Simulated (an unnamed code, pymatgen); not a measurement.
## From a powder pattern to the unit cell

Radiation: neutrons of λ = 1.909 Å. One phase. It contains Se, Cr and S.

Calculated pattern (pymatgen): kinematic powder neutron diffraction, constant wavelength, bound coherent scattering lengths of natural elements, Lorentz factor 1/(sin² θ cos θ), nuclear scattering alone, no thermal factor. In this Laue class inequivalent planes fall at the same angle; a line is named by one strong member, which may differ between radiations. Listed are all lines between 10° and 95°.

```
2θ (°)   d (Å)      I
15.179  7.2272  100.0
30.632  3.6136   16.1
41.609  2.6874   67.3
42.602  2.6275   17.1
46.405  2.4227   48.8
46.683  2.4091    7.1
49.105  2.2971   40.9
55.830  2.0388   68.8
59.768  1.9157   69.6
63.779  1.8068   13.9
68.656  1.6926    6.2
73.587  1.5937   17.2
75.243  1.5636   59.9
77.300  1.5283   34.1
82.654  1.4454   15.9
83.386  1.4350   19.7
84.462  1.4201   18.8
89.861  1.3515   22.5
90.467  1.3444   16.7
90.527  1.3437    5.9
93.194  1.3138   19.2
93.396  1.3116   16.9
```

Q: What are the crystal system, the lattice parameters and the possible space groups?

A cell with hexagonal axes accounts for every line: 1/d² = 4(h² + hk + k²)/(3a²) + l²/c². Least squares over the listed lines gives 4/(3a²) = 0.136336 and 1/c² = 0.002127 Å⁻².

```
2θ (°)  1/d² obs     hkl  1/d² calc
15.179   0.01915     003    0.01915
30.632   0.07658     006    0.07658
41.609   0.13847     101    0.13846
42.602   0.14484     012    0.14485
46.405   0.17037     104    0.17037
46.683   0.17231     009    0.17231
49.105   0.18952     015    0.18952
55.830   0.24057     107    0.24057
59.768   0.27248     018    0.27248
63.779   0.30632  0 0 12    0.30632
68.656   0.34906  1 0 10    0.34906
73.587   0.39374  0 1 11    0.39373
75.243   0.40901     110    0.40901
77.300   0.42815     113    0.42815
82.654   0.47863  0 0 15    0.47863
83.386   0.48559     116    0.48559
84.462   0.49584  1 0 13    0.49584
89.861   0.54747     021    0.54747
90.467   0.55328  0 1 14    0.55328
90.527   0.55385     202    0.55385
93.194   0.57938     024    0.57938
93.396   0.58131     119    0.58132
```

Cell: a = 3.1273 Å, c = 21.6816 Å; volume 183.6 Å³.

All indices obey -h+k+l=3n, so the lattice is rhombohedrally centred (R). The space group sets no further condition on zones or rows. Absences alone leave R3, R-3, R32, R3m and R-3m; intensities must choose among them.

The lines alone don't give the cell's content. In the model, 3 formula units of CrSeS fill the cell, 20.4 Å³ a site, density 4.42 g/cm³.

The pattern was computed from this structure, CrSeS, R3m (no. 160):

| site | atom | x | y | z |
| --- | --- | --- | --- | --- |
| 3a | Se | 0 | 0 | 0.2625 |
| 3a | Cr | 0 | 0 | 0.0037 |
| 3a | S | 1/3 | 2/3 | 0.0694 |

A made-up structure: cell and coordinates come from a PBE relaxation of a made-up starting structure.

Wall times of the underlying runs (CrSeS), all on 4 threads of Arm Neoverse V1, shared host:

| program | run | level | atoms | k-mesh | cutoff | wall time |
| --- | --- | --- | --- | --- | --- | --- |
| pymatgen | neutron powder pattern | – | – | – | – | 1.4 s |
| unnamed code | cell relaxation | PBE, spin-polarised | 3 | 9×9×9 | 420 eV | 2.4 min |

[Logs are printed without paths, hosts, clocks, repeated set-up lines and the standing remarks that a program may print on its own settings, such as how far it seeks lower states.]

[A formula made up here can match a known compound.]
